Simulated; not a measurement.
The system is Pb(100).

The cell holds 7 atoms: 7 Pb. Cell: a = 3.500 Å, b = 3.500 Å, c = 32.850 Å, α = 90.0°, β = 90.0°, γ = 90.0°. Vacuum lies along c.

```xyz
7
Lattice="3.5002 0.0000 0.0000 0.0000 3.5002 0.0000 0.0000 0.0000 32.8500" Properties=species:S:1:pos:R:3
Pb    0.0000    0.0000    9.0000
Pb    1.7501    1.7501   11.4750
Pb    0.0000    0.0000   13.9500
Pb    1.7501    1.7501   16.4250
Pb    0.0000    0.0000   18.9000
Pb    1.7501    1.7501   21.3750
Pb    0.0000    0.0000   23.8500
```

Computed with an electronic-structure code: plane-wave DFT, PBE, built-in PAW. Run with metal Pb, face 100, setting PBE, built-in PAW (420 eV).

Running mean over 2.475 Å of the planar mean; the ramp of the sawtooth is left out.

Question: Predict the electron's electrostatic potential energy less the Fermi level against z.

In the vacuum the potential turns flat, and its height over the Fermi level, 3.74 eV, is the work function of the face beside that plateau.

Electron's electrostatic potential energy less the Fermi level against z:

```
z (Å)  electron's electrostatic potential energy less the Fermi level (eV)
    4                                                                 3.73
    5                                                                 3.72
    6                                                                 3.63
    7                                                                 2.59
    8                                                                -2.26
    9                                                                -5.28
   10                                                                -5.50
   11                                                                -5.53
   12                                                                -5.57
   13                                                                -5.61
   14                                                                -5.61
   15                                                                -5.58
   16                                                                -5.56
   17                                                                -5.57
   18                                                                -5.59
   19                                                                -5.61
   20                                                                -5.61
   21                                                                -5.56
   22                                                                -5.53
   23                                                                -5.49
   24                                                                -5.15
   25                                                                -1.46
   26                                                                 2.96
   27                                                                 3.66
   28                                                                 3.73
   29                                                                 3.73
```

Measured cost of this study's runs, whether or not they are used above (Pb, 7 atoms, k-mesh 12×12×1):

| run | level | cutoff | hardware | wall time |
| --- | --- | --- | --- | --- |
| SCF | PBE | 420 eV | 4 threads of Arm Neoverse N1, shared host | 49 s |
| SCF | LDA | 420 eV | 4 threads of Arm Neoverse N1, shared host | 50 s |
| SCF | PBEsol | 420 eV | 4 threads of Arm Neoverse N1, shared host | 52 s |
| SCF | RPBE | 420 eV | 4 threads of Arm Neoverse N1, shared host | 54 s |
| SCF | r2SCAN | 500 eV | 4 threads of Arm Neoverse N1, shared host | 2.3 min |
| SCF | PBE | 1800 eV | 4 threads of Arm Neoverse N1, overloaded host | 13 min |
| SCF | PBE | 850 eV | 4 threads of Arm Neoverse N1, shared host | 4.3 min |
| SCF | LDA | 761.9 eV | 4 threads of Arm Neoverse N1, shared host | 1.7 min |
| relaxation of atoms | PBE | 420 eV | 4 threads of Arm Neoverse N1, shared host | 2.4 min |
| SCF | PBE, spin-orbit | 420 eV | 4 threads of Arm Neoverse N1, shared host | 7.7 min |

[Logs are printed without paths, hosts, clocks, repeated set-up lines and the standing remarks that a program may print on its own settings, such as how far it seeks lower states.]

[Hosts, paths, dates, database ids (printed as entryN), source tags and the programs' standing remarks are cut or masked in the printed files.]

[Maps of the electrostatic potential energy from the program leave out the sawtooth potential of an applied field or a dipole correction, so their vacuum need not be flat; planar profiles and work functions include it.]
